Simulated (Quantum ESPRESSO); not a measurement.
# 1T-ZrSSe, 1 layer: a series in biaxial strain, part 2 of 8

Wanted: a table for 1T-ZrSSe, 1 layer against biaxial strain, and what can be fitted to it.

Quantum ESPRESSO 7.5; plane-wave DFT, PBE, GBRV ultrasoft pseudopotentials.

So far. Step 2 (Relaxing cell and ions of the reference):  The last row is no step: it is a fresh SCF in the final cell with a new plane-wave basis, +0 meV from the row before.

### 3. Relaxing the ions, -4 %

m0.relax.in

```
&control
  prefix = 'm0.relax'
  outdir = './out'
  pseudo_dir = './pseudo'
  nstep = 40
  forc_conv_thr = 0.0003
  calculation = 'relax'
  tstress = .true.
/
&system
  ibrav = 0
  nat = 3
  ntyp = 3
  ecutwfc = 50
  ecutrho = 250
  occupations = 'smearing'
  smearing = 'fd'
  degauss = 0.002
/
&electrons
  conv_thr = 1e-09
  mixing_beta = 0.4
  electron_maxstep = 120
  mixing_mode = 'plain'
/
&ions
/
ATOMIC_SPECIES
  Se  78.9710  se_pbe_v1.uspp.F.UPF
  Zr  91.2240  zr_pbe_v1.uspp.F.UPF
  S   32.0600  s_pbe_v1.4.uspp.F.UPF
CELL_PARAMETERS angstrom
  3.59046325632000 0.00000000000000 0.00000000000000
  -1.79523162816000 3.10943239200000 0.00000000000000
  0.00000000000000 0.00000000000000 18.30225778000000
ATOMIC_POSITIONS crystal
  Se  0.666666666700 0.333333333300 0.417251710600
  Zr  0.000000000000 0.000000000000 0.506841822500
  S   0.333333333300 0.666666666700 0.582657100300
K_POINTS automatic
  12 12 1 0 0 0
```

Launch:

```
> OMP_NUM_THREADS=1 mpirun -n 4 pw.x -nk 4 -in m0.relax.in > m0.relax.out
```

Output:

```text
[banner, memory and clock lines left out]
Program PWSCF v.7.5 starts
[citation notice left out]

[...]
Message from routine setup:
[...]
bravais-lattice index     =            0
     lattice parameter (alat)  =       6.7850  a.u.
     unit-cell volume          =    1378.9003 (a.u.)^3
     number of atoms/cell      =            3
     number of atomic types    =            3
     number of electrons       =        24.00
     number of Kohn-Sham states=           16
     kinetic-energy cutoff     =      50.0000  Ry
     charge density cutoff     =     250.0000  Ry
     scf convergence threshold =      1.0E-09
     mixing beta               =       0.4000
     number of iterations used =            8  plain     mixing
     energy convergence thresh.=      1.0E-04
     force convergence thresh. =      3.0E-04
     Exchange-correlation=  SLA  PW   PBX  PBC
                           (   1   4   3   4   0   0   0)
     nstep                     =           40

[...]
PseudoPot. # 1 for Se read from file:
     ./pseudo/se_pbe_v1.uspp.F.UPF
     Pseudo is Ultrasoft + core correction, Zval =  6.0
     Generated by new atomic code, or converted to UPF format
     Using radial grid of  877 points,  6 beta functions with:
                l(1) =   0
                l(2) =   0
                l(3) =   1
                l(4) =   1
                l(5) =   2
                l(6) =   2
     Q(r) pseudized with  8 coefficients,  rinner =    1.300   1.300   1.300
                                                       1.300   1.300

     PseudoPot. # 2 for Zr read from file:
     ./pseudo/zr_pbe_v1.uspp.F.UPF
     Pseudo is Ultrasoft + core correction, Zval = 12.0
     Generated by new atomic code, or converted to UPF format
     Using radial grid of  887 points,  6 beta functions with:
                l(1) =   0
                l(2) =   0
                l(3) =   1
                l(4) =   1
                l(5) =   2
                l(6) =   2
     Q(r) pseudized with  6 coefficients,  rinner =    1.200   1.200   1.200
                                                       1.200   1.200

     PseudoPot. # 3 for S  read from file:
     ./pseudo/s_pbe_v1.4.uspp.F.UPF
     Pseudo is Ultrasoft + core correction, Zval =  6.0
     Generated by new atomic code, or converted to UPF format
     Using radial grid of  907 points,  6 beta functions with:
                l(1) =   0
                l(2) =   0
                l(3) =   1
                l(4) =   1
                l(5) =   2
                l(6) =   2
     Q(r) pseudized with  8 coefficients,  rinner =    1.300   1.300   1.300
                                                       1.300   1.300

     atomic species   valence    mass     pseudopotential
     Se                6.00    78.97100     Se( 1.00)
     Zr               12.00    91.22400     Zr( 1.00)
     S                 6.00    32.06000     S ( 1.00)

      6 Sym. Ops. (no inversion) found

[...]
number of k points=    19  Fermi-Dirac smearing, width (Ry)=  0.0020
[...]
Dense  grid:    91951 G-vectors     FFT dimensions: (  36,  36, 180)

     Smooth grid:    65927 G-vectors     FFT dimensions: (  32,  32, 160)

     Initial potential from superposition of free atoms

     starting charge      23.9977, renormalised to      24.0000

     negative rho (up, down):  6.047E-02 0.000E+00
     Starting wfcs are   21 randomized atomic wfcs

     per-process dynamical memory:    74.1 Mb

     Self-consistent Calculation

     iteration #  1     ecut=    50.00 Ry     beta= 0.40
     Davidson diagonalization with overlap
     ethr =  1.00E-02,  avg # of iterations =  2.4

     Threshold (ethr) on eigenvalues was too large:
     Diagonalizing with lowered threshold

     Davidson diagonalization with overlap
     ethr =  5.47E-04,  avg # of iterations =  1.4

     negative rho (up, down):  6.161E-02 0.000E+00

     total energy              =    -167.14570098 Ry
     estimated scf accuracy    <       0.14098079 Ry

     iteration #  2     ecut=    50.00 Ry     beta= 0.40
[...]
negative rho (up, down):  6.256E-02 0.000E+00

[...]
total energy              =    -167.15877669 Ry
     estimated scf accuracy    <       0.01742992 Ry

     iteration #  3     ecut=    50.00 Ry     beta= 0.40
[...]
negative rho (up, down):  6.287E-02 0.000E+00

[...]
total energy              =    -167.16127020 Ry
     estimated scf accuracy    <       0.01455632 Ry

     iteration #  4     ecut=    50.00 Ry     beta= 0.40
[...]
negative rho (up, down):  6.310E-02 0.000E+00

[...]
total energy              =    -167.16309747 Ry
     estimated scf accuracy    <       0.00294050 Ry

     iteration #  5     ecut=    50.00 Ry     beta= 0.40
[...]
negative rho (up, down):  6.353E-02 0.000E+00

[...]
total energy              =    -167.16350950 Ry
     estimated scf accuracy    <       0.00089334 Ry

     iteration #  6     ecut=    50.00 Ry     beta= 0.40
[...]
negative rho (up, down):  6.354E-02 0.000E+00

[...]
total energy              =    -167.16357756 Ry
     estimated scf accuracy    <       0.00009878 Ry

[...]
iteration #  9     ecut=    50.00 Ry     beta= 0.40
[...]
negative rho (up, down):  6.351E-02 0.000E+00

[...]
total energy              =    -167.16360458 Ry
     estimated scf accuracy    <       0.00000017 Ry

     iteration # 10     ecut=    50.00 Ry     beta= 0.40
[...]
negative rho (up, down):  6.351E-02 0.000E+00

[...]
total energy              =    -167.16360472 Ry
     estimated scf accuracy    <       0.00000005 Ry

     iteration # 11     ecut=    50.00 Ry     beta= 0.40
[...]
negative rho (up, down):  6.351E-02 0.000E+00

[...]
total energy              =    -167.16360473 Ry
     estimated scf accuracy    <          3.9E-09 Ry

     iteration # 12     ecut=    50.00 Ry     beta= 0.40
[...]
negative rho (up, down):  6.351E-02 0.000E+00

[...]
End of self-consistent calculation

          k = 0.0000 0.0000 0.0000 (  8327 PWs)   bands (ev):

   -50.1132 -28.2422 -28.0566 -28.0566 -14.2891 -13.1512  -5.5389  -4.0543
    -4.0543  -2.4902  -0.9440  -0.9440   0.2259   0.2259   0.9279   3.9455

          k = 0.0000 0.0962 0.0000 (  8257 PWs)   bands (ev):

   -50.1114 -28.2368 -28.0799 -28.0615 -14.2097 -13.1533  -5.4386  -4.2713
    -4.0152  -2.2980  -1.5518  -1.2296   0.3108   0.5538   1.0830   3.4836

[...]
the Fermi energy is    -0.7596 ev

!    total energy              =    -167.16360474 Ry
     estimated scf accuracy    <          1.5E-10 Ry
     smearing contrib. (-TS)   =      -0.00000105 Ry
     internal energy E=F+TS    =    -167.16360369 Ry

     The total energy is F=E-TS. E is the sum of the following terms:
     one-electron contribution =    -644.72074072 Ry
     hartree contribution      =     323.31890007 Ry
     xc contribution           =     -56.08639387 Ry
     ewald contribution        =     210.32463083 Ry

     convergence has been achieved in  12 iterations

     negative rho (up, down):  6.351E-02 0.000E+00

     Forces acting on atoms (cartesian axes, Ry/au):

     atom    1 type  1   force =     0.00000000    0.00000000   -0.02999533
     atom    2 type  2   force =     0.00000000    0.00000000   -0.00339076
     atom    3 type  3   force =     0.00000000    0.00000000    0.03338609

     Total force =     0.045009     Total SCF correction =     0.000024

     Computing stress (Cartesian axis) and pressure

     negative rho (up, down):  6.351E-02 0.000E+00
          total   stress  (Ry/bohr**3)                   (kbar)     P=       28.05
   0.00022062   0.00000000   0.00000000           32.45        0.00        0.00
   0.00000000   0.00022062   0.00000000            0.00       32.45        0.00
   0.00000000   0.00000000   0.00013079            0.00        0.00       19.24

     BFGS Geometry Optimization
     Energy error            =      2.0E-03 Ry
     Gradient error          =      3.3E-02 Ry/Bohr

     number of scf cycles    =   1
     number of bfgs steps    =   0

     energy             new  =    -167.1636047354 Ry

     new trust radius        =       0.0333860906 bohr
     new conv_thr            =       0.0000000010 Ry

ATOMIC_POSITIONS (crystal)
Se               0.6666666667        0.3333333333        0.4163844490
Zr               0.0000000000        0.0000000000        0.5067437847
S                0.3333333333        0.6666666667        0.5836223997

[...]
NEW-OLD atomic charge density approx. for the potential

     negative rho (up, down):  6.338E-02 0.000E+00

     per-process dynamical memory:    79.1 Mb

[...]
!    total energy              =    -167.16536992 Ry
[...]
Total force =     0.033473     Total SCF correction =     0.000029
[...]
number of bfgs steps    =   1
[...]
energy             new  =    -167.1653699201 Ry
[...]
new trust radius        =       0.0367246997 bohr
[...]
!    total energy              =    -167.16673307 Ry
[...]
Total force =     0.020891     Total SCF correction =     0.000025
[...]
number of bfgs steps    =   2
[...]
energy             new  =    -167.1667330714 Ry
[...]
new trust radius        =       0.0550870495 bohr
[...]
!    total energy              =    -167.16761461 Ry
[...]
Total force =     0.002559     Total SCF correction =     0.000023
[...]
number of bfgs steps    =   3
[...]
energy             new  =    -167.1676146148 Ry
[...]
new trust radius        =       0.0072000458 bohr
[...]
!    total energy              =    -167.16762722 Ry
[...]
Total force =     0.000542     Total SCF correction =     0.000024
[...]
number of bfgs steps    =   4
[...]
energy             new  =    -167.1676272224 Ry
[...]
new trust radius        =       0.0005068948 bohr
[...]
Self-consistent Calculation

     iteration #  1     ecut=    50.00 Ry     beta= 0.40
     Davidson diagonalization with overlap
     ethr =  1.00E-06,  avg # of iterations =  2.0

     Threshold (ethr) on eigenvalues was too large:
     Diagonalizing with lowered threshold

     Davidson diagonalization with overlap
     ethr =  5.83E-10,  avg # of iterations =  4.1

     negative rho (up, down):  6.315E-02 0.000E+00

     total energy              =    -167.16762743 Ry
     estimated scf accuracy    <       0.00000006 Ry

[...]
iteration #  7     ecut=    50.00 Ry     beta= 0.40
[...]
negative rho (up, down):  6.315E-02 0.000E+00

[...]
End of self-consistent calculation

          k = 0.0000 0.0000 0.0000 (  8327 PWs)   bands (ev):

   -50.2164 -28.3029 -28.1358 -28.1358 -14.1439 -13.1613  -5.4627  -3.7388
    -3.7388  -2.5525  -0.8794  -0.8794   0.2736   0.2736   0.6843   3.6373

          k = 0.0000 0.0962 0.0000 (  8257 PWs)   bands (ev):

   -50.2147 -28.2980 -28.1575 -28.1404 -14.0686 -13.1565  -5.3615  -3.9950
    -3.7060  -2.3456  -1.4863  -1.1486   0.3166   0.5765   0.8641   3.2521

[...]
the Fermi energy is    -0.7950 ev

!    total energy              =    -167.16762746 Ry
     estimated scf accuracy    <          7.8E-12 Ry
     smearing contrib. (-TS)   =      -0.00002214 Ry
     internal energy E=F+TS    =    -167.16760532 Ry

     The total energy is F=E-TS. E is the sum of the following terms:
     one-electron contribution =    -632.69950689 Ry
     hartree contribution      =     317.28265188 Ry
     xc contribution           =     -56.00466854 Ry
     ewald contribution        =     204.25391823 Ry

     convergence has been achieved in   7 iterations

     negative rho (up, down):  6.315E-02 0.000E+00

     Forces acting on atoms (cartesian axes, Ry/au):

     atom    1 type  1   force =     0.00000000    0.00000000   -0.00008988
     atom    2 type  2   force =     0.00000000    0.00000000    0.00020293
     atom    3 type  3   force =     0.00000000    0.00000000   -0.00011305

     Total force =     0.000249     Total SCF correction =     0.000014

     Computing stress (Cartesian axis) and pressure

     negative rho (up, down):  6.315E-02 0.000E+00
          total   stress  (Ry/bohr**3)                   (kbar)     P=       14.35
   0.00014641  -0.00000000   0.00000000           21.54       -0.00        0.00
   0.00000000   0.00014641  -0.00000000            0.00       21.54       -0.00
   0.00000000  -0.00000000  -0.00000015            0.00       -0.00       -0.02

     Energy error            =      2.4E-07 Ry
     Gradient error          =      2.0E-04 Ry/Bohr

     bfgs converged in   6 scf cycles and   5 bfgs steps
     (criteria: energy <  1.0E-04 Ry, force <  3.0E-04 Ry/Bohr)

     End of BFGS Geometry Optimization

     Final energy             =    -167.1676274591 Ry

     File ./out/m0.relax.bfgs deleted, as requested
Begin final coordinates

ATOMIC_POSITIONS (crystal)
Se               0.6666666667        0.3333333333        0.4136548996
Zr               0.0000000000        0.0000000000        0.5066252878
S                0.3333333333        0.6666666667        0.5864704459
End final coordinates

[...]
```

It took 1.9 min on 4 MPI ranks of Arm Neoverse V1, shared host; peak memory 0.68 GiB.

Step by step:

| step | energy less that of the first step (eV) | largest force (eV/Å) |
| --- | --- | --- |
| 1 | 0.0000 | 0.8584 |
| 2 | -0.0240 | 0.6296 |
| 3 | -0.0426 | 0.3859 |
| 4 | -0.0546 | 0.0530 |
| 5 | -0.0547 | 0.0113 |
| 6 | -0.0547 | 0.0052 |

The atoms that moved most (Å):

| atom | dx | dy | dz | length |
| --- | --- | --- | --- | --- |
| S3 | 0.000 | 0.000 | 0.070 | 0.070 |
| Se1 | 0.000 | 0.000 | -0.066 | 0.066 |

The relaxed structure:

```
CELL_PARAMETERS angstrom
3.59046 0.00000 0.00000
-1.79523 3.10943 0.00000
0.00000 0.00000 18.30226
ATOMIC_POSITIONS crystal
Se 0.66667 0.33333 0.41365
Zr 0.00000 0.00000 0.50663
S 0.33333 0.66667 0.58647
```

The relaxation lowers the energy by 18 meV an atom.

Read from the output:

| Item | Value |
| --- | --- |
| free energy | -2274.4314 eV |
| energy at zero smearing | -2274.4313 eV |
| Fermi energy | -0.795 eV |

[end of part 2 of 8]

[Logs are printed without paths, hosts, clocks, repeated set-up lines and the standing remarks that a program may print on its own settings, such as how far it seeks lower states.]

[Hosts, paths, dates, database ids (printed as entryN), source tags and the programs' standing remarks are cut or masked in the printed files.]

[Maps of the electrostatic potential energy from the unnamed code leave out the sawtooth potential of an applied field or a dipole correction, so their vacuum need not be flat; planar profiles and work functions include it.]
